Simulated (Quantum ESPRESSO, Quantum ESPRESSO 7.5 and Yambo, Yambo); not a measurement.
# A GW chain in Yambo: BiTeBr (1T monolayer (Janus))

How does a plane-wave GW calculation on BiTeBr (1T monolayer (Janus)) run from the first input to the gap?

Calculated with Quantum ESPRESSO 7.5 and Yambo 5.3.0; PBE and many-body steps on it, plane waves.

**1. The structure**

The cell holds 3 atoms: 1 Bi, 1 Te and 1 Br. Cell: a = 4.349 Å, b = 4.349 Å, c = 16.000 Å, α = 90.0°, β = 90.0°, γ = 120.0°. Vacuum lies along c.

The structure was relaxed with PBE. The runs that relaxed it are not among those shown. Spin-orbit coupling is left out unless a step names it.

**2. Ground state**

This step: Quantum ESPRESSO 7.5; DFT, PBE, plane waves, norm-conserving pseudopotentials.

The ground-state density comes first.

pw.in reads:

```
&control
  calculation = 'scf'
  prefix = 'x'
  outdir = 'o'
  pseudo_dir = 'pseudo'
/
&system
  ibrav = 0
  nat = 3
  ntyp = 3
  ecutwfc = 88.0
  nbnd = 37
  force_symmorphic = .true.
/
&electrons
  conv_thr = 1e-10
  electron_maxstep = 80
  mixing_beta = 0.5
/
ATOMIC_SPECIES
  Bi 208.98 Bi.upf
  Te 127.6 Te.upf
  Br 79.904 Br.upf
CELL_PARAMETERS angstrom
  4.3492585185 -0.0000000001 0.0000000000
  -2.1746292591 3.7665683647 0.0000000000
  0.0000000000 0.0000000000 16.0000000000
ATOMIC_POSITIONS crystal
  Bi 0.0000000000 0.0000000000 0.5014237274
  Te 0.3333333333 0.6666666667 0.6107572667
  Br 0.6666666667 0.3333333333 0.3878190059
K_POINTS automatic
  9 9 1 0 0 0
```

Started as:

```bash
OMP_NUM_THREADS=1 mpirun -n 8 pw.x -nk 8 -in pw.in > pw.out
```

Output:

```text
Program PWSCF v.7.5 starts

     This program is part of the open-source Quantum ESPRESSO suite
     for quantum simulation of materials; please cite
         "P. Giannozzi et al., J. Phys.:Condens. Matter 21 395502 (2009);
         "P. Giannozzi et al., J. Phys.:Condens. Matter 29 465901 (2017);
         "P. Giannozzi et al., J. Chem. Phys. 152 154105 (2020);
     in publications or presentations arising from this work. More details at
     Message from routine setup:
     using ibrav=0 with symmetry is DISCOURAGED, use correct ibrav instead

     G-vector sticks info

     bravais-lattice index     =            0
     lattice parameter (alat)  =       8.2189  a.u.
     unit-cell volume          =    1768.7956 (a.u.)^3
     number of atoms/cell      =            3
     number of atomic types    =            3
     number of electrons       =        64.00
     number of Kohn-Sham states=           37
     kinetic-energy cutoff     =      88.0000  Ry
     charge density cutoff     =     352.0000  Ry
     scf convergence threshold =      1.0E-10
     mixing beta               =       0.5000
     number of iterations used =            8  plain     mixing
     Exchange-correlation= PBE
                           (   1   4   3   4   0   0   0)

     celldm(1)=   8.218907  celldm(2)=   0.000000  celldm(3)=   0.000000
     celldm(4)=   0.000000  celldm(5)=   0.000000  celldm(6)=   0.000000

     crystal axes: (cart. coord. in units of alat)
               a(1) = (   1.000000  -0.000000   0.000000 )
               a(2) = (  -0.500000   0.866025   0.000000 )
               a(3) = (   0.000000   0.000000   3.678788 )

     reciprocal axes: (cart. coord. in units 2 pi/alat)
               b(1) = (  1.000000  0.577350 -0.000000 )
               b(2) = (  0.000000  1.154701 -0.000000 )
               b(3) = ( -0.000000 -0.000000  0.271829 )
     Pseudo is Norm-conserving + core correction, Zval = 23.0
     Generated using ONCVPSP code by D. R. Hamann
     Using radial grid of 1484 points,  7 beta functions with:
     Pseudo is Norm-conserving + core correction, Zval = 24.0
     Generated using ONCVPSP code by D. R. Hamann
     Using radial grid of 1294 points,  8 beta functions with:
     Pseudo is Norm-conserving + core correction, Zval = 17.0
     Generated using ONCVPSP code by D. R. Hamann
     Using radial grid of 1098 points,  6 beta functions with:
     Bi               23.00   208.98000     Bi( 1.00)
     Te               24.00   127.60000     Te( 1.00)
     Br               17.00    79.90400     Br( 1.00)

      6 Sym. Ops. (no inversion) found

   Cartesian axes

     site n.     atom                  positions (alat units)
         1        Bi     tau(   1) = (   0.0000000   0.0000000   1.8446316  )
         2        Te     tau(   2) = (  -0.0000000   0.5773503   2.2468465  )
         3        Br     tau(   3) = (   0.5000000   0.2886751   1.4267039  )

     number of k points=    12
                       cart. coord. in units 2pi/alat
        k(    1) = (   0.0000000   0.0000000   0.0000000), wk =   0.0246914
        k(    2) = (   0.0000000   0.1283001   0.0000000), wk =   0.1481481
        k(    3) = (   0.0000000   0.2566001   0.0000000), wk =   0.1481481
        k(    4) = (   0.0000000   0.3849002   0.0000000), wk =   0.1481481
        k(    5) = (   0.0000000   0.5132002   0.0000000), wk =   0.1481481
        k(    6) = (   0.1111111   0.1924501   0.0000000), wk =   0.1481481
        k(    7) = (   0.1111111   0.3207501   0.0000000), wk =   0.2962963
        k(    8) = (   0.1111111   0.4490502   0.0000000), wk =   0.2962963
        k(    9) = (   0.1111111   0.5773503   0.0000000), wk =   0.1481481
        k(   10) = (   0.2222222   0.3849002   0.0000000), wk =   0.1481481
        k(   11) = (   0.2222222   0.5132002   0.0000000), wk =   0.2962963
        k(   12) = (   0.3333333   0.5773503   0.0000000), wk =   0.0493827

     Dense  grid:   197395 G-vectors     FFT dimensions: (  50,  50, 192)

     Initial potential from superposition of free atoms

     starting charge      63.9989, renormalised to      64.0000
     Starting wfcs are   35 randomized atomic wfcs +    2 random wfcs

     per-process dynamical memory:   156.9 Mb

     Self-consistent Calculation

     iteration #  1     ecut=    88.00 Ry     beta= 0.50

     Threshold (ethr) on eigenvalues was too large:
     Diagonalizing with lowered threshold

     total energy              =   -1296.36087670 Ry
     estimated scf accuracy    <       0.10559142 Ry

     iteration #  2     ecut=    88.00 Ry     beta= 0.50

     total energy              =   -1296.38422824 Ry
     estimated scf accuracy    <       0.05768097 Ry

     iteration #  3     ecut=    88.00 Ry     beta= 0.50

     total energy              =   -1296.39496368 Ry
     estimated scf accuracy    <       0.00612822 Ry

     iteration #  4     ecut=    88.00 Ry     beta= 0.50

     total energy              =   -1296.39526332 Ry
     estimated scf accuracy    <       0.01091105 Ry

     iteration #  5     ecut=    88.00 Ry     beta= 0.50

     total energy              =   -1296.39667526 Ry
     estimated scf accuracy    <       0.00024732 Ry

     iteration #  6     ecut=    88.00 Ry     beta= 0.50

     total energy              =   -1296.39669872 Ry
     estimated scf accuracy    <       0.00000740 Ry

     iteration #  7     ecut=    88.00 Ry     beta= 0.50

     total energy              =   -1296.39670017 Ry
     estimated scf accuracy    <       0.00000056 Ry

     iteration #  8     ecut=    88.00 Ry     beta= 0.50

     total energy              =   -1296.39670028 Ry
     estimated scf accuracy    <       0.00000004 Ry

     iteration #  9     ecut=    88.00 Ry     beta= 0.50

     total energy              =   -1296.39670029 Ry
     estimated scf accuracy    <          2.9E-09 Ry

     iteration # 10     ecut=    88.00 Ry     beta= 0.50

     total energy              =   -1296.39670029 Ry
     estimated scf accuracy    <          2.8E-10 Ry

     iteration # 11     ecut=    88.00 Ry     beta= 0.50

     End of self-consistent calculation

          k = 0.0000 0.0000 0.0000 ( 24667 PWs)   bands (ev):

  -158.9468-153.6582-108.9746-108.9746-108.9545 -91.7378 -91.7378 -91.7365
   -60.3913 -60.3894 -60.3894 -60.3818 -60.3818 -36.2344 -36.2344 -36.2167
   -36.2167 -36.2092 -22.9973 -22.9973 -22.9901 -22.9846 -22.9846 -14.6396
   -12.1235  -8.5970  -2.2695  -2.1488  -2.1488  -1.0165  -0.8780  -0.8780
     0.9401   1.9267   1.9267   4.7734   5.3118

          k = 0.0000 0.1283 0.0000 ( 24679 PWs)   bands (ev):

  -158.9468-153.6582-108.9746-108.9746-108.9545 -91.7378 -91.7378 -91.7365
   -60.3913 -60.3894 -60.3894 -60.3818 -60.3817 -36.2343 -36.2343 -36.2169
   -36.2168 -36.2090 -22.9980 -22.9956 -22.9891 -22.9858 -22.9848 -14.6014
   -12.0462  -8.6771  -2.6006  -2.2642  -2.2535  -1.4614  -0.9631  -0.7190
     1.4051   1.9802   2.1099   4.9554   5.4099

          k = 0.0000 0.2566 0.0000 ( 24633 PWs)   bands (ev):

  -158.9468-153.6582-108.9746-108.9746-108.9545 -91.7378 -91.7378 -91.7365
   -60.3913 -60.3894 -60.3894 -60.3818 -60.3817 -36.2343 -36.2337 -36.2169
   -36.2169 -36.2088 -23.0004 -22.9914 -22.9887 -22.9861 -22.9852 -14.5019
   -11.8213  -8.9267  -3.2856  -2.6071  -2.5334  -1.7051  -1.1345  -0.8039
     1.5677   2.4706   2.7227   5.2128   5.6105

          k = 0.0000 0.3849 0.0000 ( 24679 PWs)   bands (ev):

     [... further k-points ...]

     highest occupied, lowest unoccupied level (ev):    -0.6782    0.9401

!    total energy              =   -1296.39670029 Ry
     estimated scf accuracy    <          2.7E-11 Ry

     The total energy is the sum of the following terms:
     one-electron contribution =   -2942.20307002 Ry
     hartree contribution      =    1428.35477082 Ry
     xc contribution           =    -188.25687583 Ry
     ewald contribution        =     405.70847473 Ry

     convergence has been achieved in  11 iterations

     XML data file, charge density, pseudopotentials, collected wavefunctions

=------------------------------------------------------------------------------=
   JOB DONE.
=------------------------------------------------------------------------------=
```

Wall time 39 s (8 MPI ranks of Arm Neoverse V2, shared host); peak memory 1.9 GiB; 5.1 min of CPU time.

This step gave:

```
total energy               : -17638.3757 eV
gap                        : 1.618 eV
k of the valence top       : 0.1111, 0.1111, 0
k of the conduction bottom : 0, 0, 0
least direct gap           : 1.818 eV
```

The gap is indirect, with the least direct gap 0.20 eV higher.

**3. Bands along the symmetry lines**

Levels along a band path, at the cheap level, show where the edges lie and whether the meshes to come will hold them.

pw.in reads:

```
&control
  calculation = 'bands'
  prefix = 'x'
  outdir = 'o'
  pseudo_dir = 'pseudo'
/
&system
  ibrav = 0
  nat = 3
  ntyp = 3
  ecutwfc = 88.0
  nbnd = 38
  force_symmorphic = .true.
/
&electrons
  conv_thr = 1e-9
  electron_maxstep = 80
  diago_full_acc = .true.
  diago_thr_init = 5e-6
/
ATOMIC_SPECIES
  Bi 208.98 Bi.upf
  Te 127.6 Te.upf
  Br 79.904 Br.upf
CELL_PARAMETERS angstrom
  4.3492585185 -0.0000000001 0.0000000000
  -2.1746292591 3.7665683647 0.0000000000
  0.0000000000 0.0000000000 16.0000000000
ATOMIC_POSITIONS crystal
  Bi 0.0000000000 0.0000000000 0.5014237274
  Te 0.3333333333 0.6666666667 0.6107572667
  Br 0.6666666667 0.3333333333 0.3878190059
K_POINTS crystal
  25
  0.00000000 0.00000000 0.00000000 1
  0.06250000 0.00000000 0.00000000 1
  0.12500000 0.00000000 0.00000000 1
  0.18750000 0.00000000 0.00000000 1
  0.25000000 0.00000000 0.00000000 1
  0.31250000 0.00000000 0.00000000 1
  0.37500000 0.00000000 0.00000000 1
  0.43750000 0.00000000 0.00000000 1
  0.50000000 0.00000000 0.00000000 1
  0.47916667 0.04166667 0.00000000 1
  0.45833333 0.08333333 0.00000000 1
  0.43750000 0.12500000 0.00000000 1
  0.41666666 0.16666666 0.00000000 1
  0.39583333 0.20833333 0.00000000 1
  0.37500000 0.25000000 0.00000000 1
  0.35416666 0.29166666 0.00000000 1
  0.33333333 0.33333333 0.00000000 1
  0.29166666 0.29166666 0.00000000 1
  0.25000000 0.25000000 0.00000000 1
  0.20833333 0.20833333 0.00000000 1
  0.16666666 0.16666666 0.00000000 1
  0.12500000 0.12500000 0.00000000 1
  0.08333333 0.08333333 0.00000000 1
  0.04166667 0.04166667 0.00000000 1
  0.00000000 0.00000000 0.00000000 1
```

Output:

```text
[banner, memory and clock lines left out]
Program PWSCF v.7.5 starts

     Atomic positions and unit cell read from directory:
     o/x.save/

     Message from routine setup:
     using ibrav=0 with symmetry is DISCOURAGED, use correct ibrav instead

     G-vector sticks info

     bravais-lattice index     =            0
     lattice parameter (alat)  =       8.2189  a.u.
     unit-cell volume          =    1768.7956 (a.u.)^3
     number of atoms/cell      =            3
     number of atomic types    =            3
     number of electrons       =        64.00
     number of Kohn-Sham states=           38
     kinetic-energy cutoff     =      88.0000  Ry
     charge density cutoff     =     352.0000  Ry
     Exchange-correlation= PBE
                           (   1   4   3   4   0   0   0)

     celldm(1)=   8.218907  celldm(2)=   0.000000  celldm(3)=   0.000000
     celldm(4)=   0.000000  celldm(5)=   0.000000  celldm(6)=   0.000000

     crystal axes: (cart. coord. in units of alat)
               a(1) = (   1.000000  -0.000000   0.000000 )
               a(2) = (  -0.500000   0.866025   0.000000 )
               a(3) = (   0.000000   0.000000   3.678788 )

     reciprocal axes: (cart. coord. in units 2 pi/alat)
               b(1) = (  1.000000  0.577350 -0.000000 )
               b(2) = (  0.000000  1.154701 -0.000000 )
               b(3) = ( -0.000000 -0.000000  0.271829 )
     Pseudo is Norm-conserving + core correction, Zval = 23.0
     Generated using ONCVPSP code by D. R. Hamann
     Using radial grid of 1484 points,  7 beta functions with:
     Pseudo is Norm-conserving + core correction, Zval = 24.0
     Generated using ONCVPSP code by D. R. Hamann
     Using radial grid of 1294 points,  8 beta functions with:
     Pseudo is Norm-conserving + core correction, Zval = 17.0
     Generated using ONCVPSP code by D. R. Hamann
     Using radial grid of 1098 points,  6 beta functions with:
     Bi               23.00   208.98000     Bi( 1.00)
     Te               24.00   127.60000     Te( 1.00)
     Br               17.00    79.90400     Br( 1.00)

      6 Sym. Ops. (no inversion) found

   Cartesian axes

     site n.     atom                  positions (alat units)
         1        Bi     tau(   1) = (   0.0000000   0.0000000   1.8446316  )
         2        Te     tau(   2) = (  -0.0000000   0.5773503   2.2468465  )
         3        Br     tau(   3) = (   0.5000000   0.2886751   1.4267039  )

     number of k points=    25
                       cart. coord. in units 2pi/alat
        k(    1) = (   0.0000000   0.0000000   0.0000000), wk =   0.0800000
        k(    2) = (   0.0625000   0.0360844   0.0000000), wk =   0.0800000
        k(    3) = (   0.1250000   0.0721688   0.0000000), wk =   0.0800000
[...]
[... 13 further rows ...]
        k(   24) = (   0.0416667   0.0721688   0.0000000), wk =   0.0800000
        k(   25) = (   0.0000000   0.0000000   0.0000000), wk =   0.0800000

     Dense  grid:   197395 G-vectors     FFT dimensions: (  50,  50, 192)

     The potential is recalculated from file :
     o/x.save/charge-density

     Starting wfcs are   35 randomized atomic wfcs +    3 random wfcs

     Band Structure Calculation

     End of band structure calculation

          k = 0.0000 0.0000 0.0000 ( 24667 PWs)   bands (ev):

  -158.9469-153.6582-108.9747-108.9747-108.9545 -91.7378 -91.7378 -91.7365
   -60.3913 -60.3893 -60.3893 -60.3817 -60.3817 -36.2344 -36.2344 -36.2167
   -36.2167 -36.2093 -22.9973 -22.9973 -22.9901 -22.9846 -22.9846 -14.6396
   -12.1235  -8.5971  -2.2694  -2.1488  -2.1488  -1.0165  -0.8780  -0.8780
     0.9401   1.9267   1.9267   4.7733   5.3118   6.1764

          k = 0.0625 0.0361 0.0000 ( 24691 PWs)   bands (ev):

  -158.9469-153.6582-108.9747-108.9747-108.9545 -91.7378 -91.7378 -91.7365
[...]
1.1572   1.9031   1.9892   4.8393   5.3464   6.2859

          k = 0.1250 0.0722 0.0000 ( 24659 PWs)   bands (ev):

  -158.9469-153.6582-108.9747-108.9747-108.9545 -91.7378 -91.7378 -91.7365
[...]
1.4440   2.0490   2.1519   4.9933   5.4317   6.2445

[...]
k = 0.0417 0.0722 0.0000 ( 24697 PWs)   bands (ev):

  -158.9469-153.6582-108.9747-108.9747-108.9545 -91.7378 -91.7378 -91.7365
[...]
1.2180   1.8885   2.0200   4.8593   5.3573   6.3201

          k = 0.0000 0.0000 0.0000 ( 24667 PWs)   bands (ev):

  -158.9469-153.6582-108.9747-108.9747-108.9545 -91.7378 -91.7378 -91.7365
[...]
-36.2167 -36.2093 -22.9973 -22.9973 -22.9901 -22.9846 -22.9846 -14.6396
   -12.1235  -8.5971  -2.2694  -2.1488  -2.1488  -1.0165  -0.8780  -0.8780
     0.9401   1.9267   1.9267   4.7733   5.3118   6.1764

     XML data file, pseudopotentials, collected wavefunctions
```

It took 17 s on 8 MPI ranks; peak memory 1.6 GiB.

Numbers from this step:

| Property | Result |
| --- | --- |
| gap | 1.622 eV |
| k of the valence top | 0.0833, 0.0833, 0 |
| k of the conduction bottom | 0, 0, 0 |
| least direct gap | 1.818 eV |

The gap is 1.622 eV, +0.004 eV from the run before at this level.

The electronic bands at the labelled points (eV, zero at the top of the highest filled band):

```csv
point,band 29,band 30,band 31,band 32,band 33,band 34,band 35,band 36
Γ,-1.47,-0.33,-0.20,-0.20,1.62,2.61,2.61,5.46
halfway,-1.92,-1.03,-0.50,-0.21,2.30,3.23,3.54,5.90
M,-2.30,-1.10,-0.72,-0.71,2.59,3.54,3.71,5.54
halfway,-2.46,-1.12,-0.90,-0.45,3.20,3.31,3.85,6.00
K,-2.87,-1.19,-0.86,-0.40,3.06,3.82,4.00,7.17
halfway,-1.84,-1.04,-0.79,-0.08,2.79,3.05,3.64,6.04
Γ,-1.47,-0.33,-0.20,-0.20,1.62,2.61,2.61,5.46
```

(Continued in part 2 of 3.)

[Paths, hosts, dates, memory and timing lines, banners, echoed tables and standing remarks are left out of the program output.]

[Logs are printed without paths, hosts, clocks, repeated set-up lines and the standing remarks that a program may print on its own settings, such as how far it seeks lower states.]

[Runs of the session that timed out or met a known fault of the program may be left out.]

[Hosts, paths, dates, database ids (printed as entryN), source tags and the programs' standing remarks are cut or masked in the printed files.]
